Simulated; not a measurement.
# Simulated STM of Pb(533), part 2 of 4

Wanted: filled- and empty-state images of Pb(533).

Plane-wave DFT, PBE-D3(BJ), built-in PAW (the session's first sound run).

So far, work function, upper face (eV): step 2 (relaxation) 3.76.

**3. Band densities for the images**

This step: plane-wave DFT, PBE-D3(BJ), built-in PAW; Tersoff-Hamann images.

In the Tersoff-Hamann model the current follows the density of the states between the Fermi level and the bias, at the tip's place. That density is a faint tail, so the mesh is dense, empty bands are added and converged tightly, and narrow windows give the spectrum.

The input, input.yaml:

```yaml
crystal:
  lattice:
    - [3.50017857, -8.0e-10, 0.0]
    - [-1.7500892825, 11.4761028904, 0.0]
    - [0.0, 0.0, 24.5486792315]
  atoms:
    - { symbol: Pb, position: [0.11627907, 0.23255814, 0.3462508072] }
    - { symbol: Pb, position: [0.488372095, 0.97674419, 0.3770006458] }
    - { symbol: Pb, position: [0.860465115, 0.72093023, 0.4077504843] }
    - { symbol: Pb, position: [0.2290404239, 0.4624856642, 0.4357074085] }
    - { symbol: Pb, position: [0.6006035298, 0.2075880147, 0.4676810076] }
    - { symbol: Pb, position: [0.9737013555, 0.9492921193, 0.4984808469] }
    - { symbol: Pb, position: [0.3463680033, 0.6898023695, 0.5276049409] }
    - { symbol: Pb, position: [0.7221491795, 0.4344628304, 0.5599723329] }
    - { symbol: Pb, position: [0.0882822543, 0.1736135143, 0.5885388251] }
    - { symbol: Pb, position: [0.4581787741, 0.9193743519, 0.6212636525] }
    - { symbol: Pb, position: [0.8343985046, 0.6736252219, 0.6445537337] }
kpoints:
  mp_grid: { grid: [18, 6, 1] }
hamiltonian:
  xc: pbe
  dispersion: d3bj
scf:
  occupations: { method: fermi_dirac, width: 0.05 }
  convergence: { dr2_threshold: 1.0e-09 }
  n_extra_bands: 23
efield:
  axis: 3
  dipole_correction: true
  ramp_position: 0.97
  ramp_width: 0.06
output:
  band_densities:
    - { e_range: [-0.2, 0] }
    - { e_range: [-0.7, 0] }
    - { e_range: [-1.5, 0] }
    - { e_range: [0, 0.2] }
    - { e_range: [0, 0.7] }
    - { e_range: [0, 1.5] }
    - { e_range: [-2.0, -1.8] }
    - { e_range: [-1.8, -1.6] }
    - { e_range: [-1.6, -1.4] }
    - { e_range: [-1.4, -1.2] }
    - { e_range: [-1.2, -1.0] }
    - { e_range: [-1.0, -0.8] }
    - { e_range: [-0.8, -0.6] }
    - { e_range: [-0.6, -0.4] }
    - { e_range: [-0.4, -0.2] }
    - { e_range: [0.2, 0.4] }
    - { e_range: [0.4, 0.6] }
    - { e_range: [0.6, 0.8] }
    - { e_range: [0.8, 1.0] }
    - { e_range: [1.0, 1.2] }
    - { e_range: [1.2, 1.4] }
    - { e_range: [1.4, 1.6] }
    - { e_range: [1.6, 1.8] }
    - { e_range: [1.8, 2.0] }
  band_residual_tolerance: 0.0001
  dos: { projected: true, e_range: [-5, 4] }
  write_potential: true
  write_density: true
  volumetric_format: npy
```

The run is started by

```sh
$ dft run input.yaml --threads 4 --pin off --max-ram 6144MiB --backend cpu --events-out ev --progress --plain --runs-dir out
```

Numbers of over 12 decimals in the logs are rounded to 6 here.

The program printed:

```text
[...]
Crystal: 11 atoms, lattice volume = 986.081 Å³
Basis set: ecut = 420 eV, 19229 PW (Γ)
Bands: 100, of which v1, the nominal top of the filled ones, is band 77 counted from 1 (76 counted from 0)
Symmetry: 1 space group operations
[...]
k-points: 56 of 108 (time reversal used)
[...]
SCF iter   1: F=—  HF=-130971.985494 eV  |F-HF|=—  |Δ(HF+E_count)|=         —  Δρ=1.23e-3  dr2=7.52e-2  ethr=1.77e-3  p=-0.004 e·Å  D=-7.12e-4 V/Å  ΔV_dip=0.02 eV  dr2_dipole=2.98e-5  V_vac-E_F(+/−)=3.69/3.67 eV  ⟨swp⟩=6.7  Hψ=22720  notcnv=0  defer=357
[...]
SCF iter   9: F=-130971.980670 eV  HF=-130971.980670 eV  |F-HF|=2.04e-10  |Δ(HF+E_count)|=  5.68e-10  Δρ=1.38e-7  dr2=2.97e-10  ethr=1.00e-12  p=-0.006 e·Å  D=-1.09e-3 V/Å  ΔV_dip=0.03 eV  dr2_dipole=4.14e-13  V_vac-E_F(+/−)=3.80/3.77 eV  ⟨swp⟩=18.0  Hψ=37906  notcnv=0
SCF 1 converged in 9 iterations: F = -130971.980670 eV  dr2 = 2.97e-10
[...]
WARN: The input density's exchange-correlation potential varies sharply where the density is thin. Do not read a vacuum level from v_tot or v_xc, or from such a field of the output density. On a cell that repeats whose density bears no net charge and no dipole along the vacuum's axis use v_es (v_loc + v_h of the components); under efield.dipole_correction with no amplitude use v_es + v_field, which holds any external [...]
SCF converged after 9 iterations
Free energy (F): -130971.980670 eV
[...]
Internal energy: -130971.928584 eV  (E = F + TS)
E sigma→0 (E₀):  -130971.954627 eV
Entropy (-TS):   -0.052086 eV (-4.735 meV/atom)
Fermi energy:    1.211258 eV
Dipole field:    D = -0.001091 V/Å  (p = -0.005944 e·Å, saw-weighted, corrected)
Work function:   Φ+ = 3.7978 eV   Φ− = 3.7710 eV
[...]
--- Band table (eV; the first three rows and the last of 56) ---
  k-point 0: bands = [... 73 lower, 0.9728, 1.6519, 1.6951, 1.9508, 2.1686, 2.6302, 2.9870, 3.7462, ... 19 higher]
  k-point 1: bands = [... 73 lower, 0.8888, 1.1535, 1.6576, 1.9066, 2.1479, 3.0098, 3.1374, 3.5850, ... 19 higher]
  k-point 2: bands = [... 73 lower, 0.4983, 0.9330, 1.5417, 1.8982, 2.3895, 2.7368, 3.3821, 3.7468, ... 19 higher]
  k-point 55: bands = [... 73 lower, -0.7658, -0.6869, -0.6137, -0.1434, 0.9591, 1.2607, 1.8518, 1.9189, ... 19 higher]
--- Band densities, each state counted as filled ---
  window                                       electrons  max residual (eV)  cut levels
  e_range: [-0.2, 0]                            1.148148             3.5e-6           0
  e_range: [-0.7, 0]                            4.907407             3.5e-6           0
  e_range: [-1.5, 0]                            9.092593             3.5e-6           0
  e_range: [0, 0.2]                             1.222222             1.4e-5           0
  e_range: [0, 0.7]                             4.759259             3.4e-5           0
  e_range: [0, 1.5]                            10.703704             3.4e-5           0
  e_range: [-2, -1.8]                           1.833333             1.5e-6           0
  e_range: [-1.8, -1.6]                         1.759259             1.2e-6           0
  e_range: [-1.6, -1.4]                         1.314815             1.2e-6           0
  e_range: [-1.4, -1.2]                         1.462963             1.9e-6           0
  e_range: [-1.2, -1]                           0.888889             1.3e-6           0
  e_range: [-1, -0.8]                           0.962963             1.5e-6           0
  e_range: [-0.8, -0.6]                         0.870370             2.8e-6           0
  e_range: [-0.6, -0.4]                         1.166667             2.9e-6           0
  e_range: [-0.4, -0.2]                         2.074074             3.0e-6           0
  e_range: [0.2, 0.4]                           1.203704             2.2e-5           0
  e_range: [0.4, 0.6]                           1.444444             3.3e-5           0
  e_range: [0.6, 0.8]                           1.333333             3.4e-5           0
  e_range: [0.8, 1]                             1.092593             3.3e-5           0
  e_range: [1, 1.2]                             1.722222             3.2e-5           0
  e_range: [1.2, 1.4]                           1.703704             3.4e-5           0
  e_range: [1.4, 1.6]                           1.833333             3.3e-5           0
  e_range: [1.6, 1.8]                           1.648148             3.1e-5           0
  e_range: [1.8, 2]                             1.870370             3.5e-5           0
```

It took 1.8 min on 4 threads of Intel Xeon 6975P-C (Granite Rapids), shared host; peak memory 4.6 GiB.

Numbers from this step:

```
energy at zero smearing        : -130971.9546 eV
work function, upper face      : 3.798 eV
work function, lower face      : 3.771 eV
dipole along the normal        : -0.005944 e·Å
decay constant at -0.2 V       : 1.022 Å⁻¹
decay constant at -0.7 V       : 1.054 Å⁻¹
decay constant at -1.5 V       : 1.079 Å⁻¹
decay constant at +0.2 V       : 1.051 Å⁻¹
decay constant at +0.7 V       : 0.9750 Å⁻¹
decay constant at +1.5 V       : 0.9467 Å⁻¹
step between the vacuum levels : 0.02678 eV
```

Tip height over the top atom over a1 and a2. Constant current at the density 1.042e-04 e/Å^3, sample bias +0.7 V.

Ten even steps from '_' (2.38 Å) to '@' (4.08 Å):
```
--------================================--------
================================================
====++++++++++++++++++++++++++++++++++++++======
++++++++++++++++++++++++++++++++++++++++++++++++
************************************************
################################################
%%%%%%%%%%%%%%%%%%%%%%%%%%%%%%%%%%%%%%%%%%%%%%%%
@@@@@@@@@@@@@@@@@@@@@@@@@@@@@@@@@@@@@@@@@@@@@@@@
@@@@@@@@@@@@@@@@@@@@@@@@@@@@@@@@@@@@@@@@@@@@@@@@
@@@@@@@@@@@@@@@@@@@@@@@@@@@@@@@@@@@@@@@@@@@@@@@@
@@@@@@@@@@@@@@@@@@@@@@@@@@@@@@@@@@@@@@@@@@@@@@@@
@@@@@@@@@@@@%%%%@@@@@@@@@@@@@@@@@@@@@@@@@@@@@@@@
%%%%%%%%%%%%%%%%%%%%%%%%%%%%%%%%%%%%%%%%%%%%%%%%
####******************##########################
++++++++++++++++++++++++++++++++++++++++++++++++
------------------------------------------------
................................................
________________________________________________
________________________________________________
________________________________________________
________________________________________________
..............________________________________..
................................................
................................................
::::::::::::::::::::::::::::::::::::::::::::::::
::::::::::::::------------------------::::::::::
------------------------------------------------
```
Columns: a1 from 0 to 0.958; rows upwards: a2 from 0 to 0.975.

Tip height over the top atom over a1 and a2. Constant current at the density 2.376e-04 e/Å^3, sample bias +1.5 V.

Ten even steps from '0' (2.35 Å) to '9' (4.05 Å):
```
555555555555655555555555
555566666666666666665555
666666666666666666666666
666666666666666666666666
777777777777777777777777
888888888888888888888888
999888888888888899999999
999999999999999999999999
999999999999999999999999
999999999999999999999999
999999999999999999999999
888888888888888888998888
777777777777777788888777
666666666666666666666666
444444444444444445544444
222222222222222233322222
000000000011111111111111
000000000000000000000000
000000000000000000000000
000000000000000000000000
011111000000000000000000
111111111110000000011111
111111111111111111111111
222222222222222222222222
333333333333333333333333
444444444444444444444444
455555555555555555555555
```
Columns: a1 from 0 to 0.958; rows upwards: a2 from 0 to 0.975.

Tip height over the top atom over a1 and a2. Constant current at the density 7.566e-05 e/Å^3, sample bias -0.7 V.

Ten even steps from '0' (2.27 Å) to '9' (3.94 Å):
```
777777777777777777777777
888888888888888888888888
888888888888888888888888
999999999999999999999999
999999999999999999999999
999999999999999999999999
999999999999999999999999
999999999999999999999999
999999999999999999999999
998888888888889999999999
888877777778888888888888
766666666666677777777777
555555555555555555555555
333333333333333334443333
111111111111111222222111
000000000000000000000000
000000000000000000000000
000000000000000000000000
111111111111111111111111
222222222222222222222222
333333333333333333333333
444444333333333333333334
444444444444444444444444
555555555555555555555555
666666666666666666666666
666666666666666666666666
777777777777777777777777
```
Columns: a1 from 0 to 0.958; rows upwards: a2 from 0 to 0.975.

Tip height over the top atom over a1 and a2. Constant current at the density 9.239e-05 e/Å^3, sample bias -1.5 V.

Values in Å, 12 rows by 16 columns, each cell a mean:
```
3.54 3.54 3.55 3.55 3.56 3.56 3.57 3.57 3.57 3.57 3.56 3.56 3.55 3.55 3.54 3.54
3.73 3.73 3.73 3.72 3.72 3.72 3.72 3.72 3.72 3.72 3.73 3.73 3.73 3.73 3.73 3.73
3.87 3.87 3.86 3.85 3.84 3.84 3.84 3.84 3.84 3.85 3.86 3.86 3.87 3.88 3.88 3.88
3.91 3.90 3.88 3.87 3.86 3.85 3.86 3.86 3.87 3.88 3.90 3.91 3.92 3.92 3.92 3.92
3.75 3.74 3.72 3.71 3.70 3.69 3.70 3.71 3.73 3.75 3.76 3.77 3.78 3.78 3.78 3.77
3.37 3.36 3.33 3.32 3.32 3.32 3.34 3.35 3.37 3.39 3.41 3.42 3.42 3.42 3.41 3.39
2.79 2.77 2.75 2.74 2.74 2.75 2.77 2.79 2.81 2.83 2.84 2.85 2.85 2.84 2.83 2.81
2.39 2.38 2.38 2.37 2.38 2.38 2.39 2.39 2.40 2.41 2.41 2.41 2.41 2.41 2.40 2.39
2.56 2.57 2.57 2.57 2.56 2.56 2.55 2.55 2.54 2.54 2.54 2.54 2.54 2.54 2.55 2.56
2.85 2.85 2.85 2.85 2.85 2.84 2.84 2.84 2.83 2.83 2.83 2.83 2.84 2.84 2.85 2.85
3.11 3.11 3.11 3.11 3.11 3.12 3.12 3.12 3.12 3.12 3.12 3.12 3.11 3.11 3.11 3.11
3.35 3.35 3.35 3.36 3.37 3.38 3.38 3.38 3.39 3.39 3.38 3.38 3.37 3.36 3.35 3.35
```
Columns: a1 from 0 to 0.958; rows upwards: a2 from 0 to 0.975.

Density over a1 and a2. Constant height 3.5 Å over the top atom, sample bias -0.7 V.

Ten even steps from '0' (0.08 × 1e-4 e/Å³) to '9' (2.03 × 1e-4 e/Å³):
```
333333334444444443333333
444444444444444444444444
555555555555555555555555
666666666666666666666666
777777777777777777777777
888888887777888888888998
999988888888888999999999
999888888888888999999999
888777777777778888899988
666666555556666677777777
444444444444444455555555
322222222222233333333333
111111111111111111111111
000000000000000000000000
000000000000000000000000
000000000000000000000000
000000000000000000000000
000000000000000000000000
000000000000000000000000
000000000000000000000000
000000000000000000000000
000000000000000000000000
111111111111111111111111
111111111111111111111111
222222222222222222222222
222222222222222222222222
333333333333333333333333
```
Columns: a1 from 0 to 0.958; rows upwards: a2 from 0 to 0.975.

Table of local density of states 4 A over the top atom by energy, zero at the Fermi level; values in e/(Å³ eV):

| energy (eV) | mean over the cell | over Pb (atom 11) |
| --- | --- | --- |
| -1.90 | 6.9e-6 | 2.3e-5 |
| -1.70 | 6.2e-6 | 2.1e-5 |
| -1.50 | 4.7e-6 | 1.6e-5 |
| -1.30 | 1.0e-5 | 3.3e-5 |
| -1.10 | 3.7e-6 | 1.2e-5 |
| -0.90 | 4.0e-6 | 1.3e-5 |
| -0.70 | 1.2e-5 | 3.3e-5 |
| -0.50 | 1.6e-5 | 5.1e-5 |
| -0.30 | 6.7e-5 | 1.4e-4 |
| -0.10 | 4.2e-5 | 8.3e-5 |
| 0.10 | 2.8e-5 | 8.1e-5 |
| 0.30 | 6.3e-5 | 1.8e-4 |
| 0.50 | 4.6e-5 | 1.4e-4 |
| 0.70 | 7.3e-5 | 2.3e-4 |
| 0.90 | 3.8e-5 | 1.1e-4 |
| 1.10 | 7.6e-5 | 1.9e-4 |
| 1.30 | 9.5e-5 | 2.7e-4 |
| 1.50 | 1.2e-4 | 3.3e-4 |
| 1.70 | 1.3e-4 | 3.1e-4 |
| 1.90 | 1.4e-4 | 3.6e-4 |

States from -0.2 to 0 eV. Table of planar mean of the window's density by height over the top atom:

| height over the top atom (Å) | planar mean of the window's density (e/Å³) |
| --- | --- |
| 1.50 | 9.4e-4 |
| 1.75 | 6.3e-4 |
| 2.00 | 4.1e-4 |
| 2.25 | 2.6e-4 |
| 2.50 | 1.6e-4 |
| 2.75 | 1.0e-4 |
| 3.00 | 6.3e-5 |
| 3.25 | 3.8e-5 |
| 3.50 | 2.3e-5 |
| 3.75 | 1.4e-5 |
| 4.00 | 8.4e-6 |
| 4.25 | 5.0e-6 |
| 4.50 | 3.0e-6 |
| 4.75 | 1.8e-6 |
| 5.00 | 1.1e-6 |
| 5.25 | 6.2e-7 |
| 5.50 | 3.7e-7 |
| 5.75 | 2.2e-7 |
| 6.00 | 1.3e-7 |
| 6.25 | 7.6e-8 |
| 6.50 | 4.5e-8 |
| 6.75 | 2.7e-8 |
| 7.00 | 1.6e-8 |

Projected DOS per atom over height of the atomic layer and energy from the Fermi level. Layers: Pb Pb Pb Pb Pb Pb Pb Pb Pb Pb Pb from below.

Ten even steps from '_' (0.00 states/eV) to '@' (1.12 states/eV), each cell a mean:
```
==****==##@@##==****==
++******##++********++
++++++****==**++++++**
##****##%%**%%##****##
##%%**##**##**##**####
##%%****++##++####%%**
@@####**++++==##**%%##
**==++==------==++==**
@@==##++--::--++##++%%
**==**==--::--==**==**
######====++====****##
++==--==------==----++
++========--==++====++
++**++**++**==**++++++
##%%####%%##%%##**%%##
==++**####**%%##****++
::--==============----
......::::--::::::....
________......________
______________________
______________________
______________________
```
Columns: height of the atomic layer (Å) from 8.5 to 15.8 (not evenly spaced); rows upwards: energy from the Fermi level (eV) from -4.97 to 3.92.

Band density in the ca plane at fractional y = 0.674, with atoms of Pb within 0.2 Å of it.

Ten even steps from '0' (0.00 × 1e-3 Å⁻³) to '9' (8.63 × 1e-3 Å⁻³), each cell a mean:
```
00000000135762126963211223463476254210000000
00000000135852226974211123463699354210000000
00000000124763137863222223454233254210000000
00000000123554345542233443334333443100000000
00000000112344333322343354222344432100000000
00000000112333222112330254211234432100000000
00000000112333322212332354212234432100000000
00000000123454334432333454333344442100000000
00000000124663236753223333354222353210000000
```
Columns run along c (16.0 Å, from fractional 0.20 to 0.85 of the cell), rows up along a (3.5 Å). Atoms in or near the plane, at fractional coordinates: Pb at (0.53, 0.35), Pb at (0.64, 0.83).

Band density in the ca plane at fractional y = 0.674, with atoms of Pb within 0.2 Å of it.

Ten steps, logarithmic in the rise over the least value, from '0' (0.00 × 1e-2 Å⁻³) to '9' (4.05 × 1e-2 Å⁻³), each cell a mean:
```
00000123467886668887667777887899788653210000
00000123567886778887666777897999788653210000
00000123467887668887777777888777788653210000
00000123456787778777787787788777887643210000
00000123456777777667877777777777776543210000
00000123456677766667876777666677776542110000
00000123456777776667877777766777776543110000
00000123456777777777887787777777877543210000
00000123467887678877777777888666887653210000
```
Columns run along c (16.0 Å, from fractional 0.20 to 0.85 of the cell), rows up along a (3.5 Å). Atoms in or near the plane, at fractional coordinates: Pb at (0.53, 0.35), Pb at (0.64, 0.83).

Band density in the ca plane at fractional y = 0.674, with atoms of Pb within 0.2 Å of it.

Ten steps, logarithmic in the rise over the least value, from '0' (0.000 Å⁻³) to '9' (0.070 Å⁻³), each cell a mean:
```
00000113457887777887777778887899788653210000
00000113457887777887777778886999788653210000
00000112456887778887778888887787787643210000
00000112456788888777888888888878887643110000
00000112345677877778888888777888876542100000
00000112345677777778877877777788776532100000
00000112345677777778878878777888876532100000
00000112356778887778888888888888887542100000
00000112456788778877888888888777887643110000
```
Columns run along c (16.0 Å, from fractional 0.20 to 0.85 of the cell), rows up along a (3.5 Å). Atoms in or near the plane, at fractional coordinates: Pb at (0.53, 0.35), Pb at (0.64, 0.83).

By hand: a state at energy E under a flat barrier decays with κ = 0.512 √(barrier in eV) Å⁻¹. For the window at +0.2 V the mean barrier is 3.80 − (+0.10) = 3.70 eV, so κ = 0.99 Å⁻¹ for states at the zone centre; the fit gives 1.05 Å⁻¹. It is larger, as for states with momentum along the surface, which decay faster.

Over the biases and setpoints the corrugation runs from 1.4 to 1.7 Å.

(Continued in part 3 of 4.)

[Logs are printed without paths, hosts, clocks, repeated set-up lines and the standing remarks that a program may print on its own settings, such as how far it seeks lower states.]

[Hosts, paths, dates, database ids (printed as entryN), source tags and the programs' standing remarks are cut or masked in the printed files.]
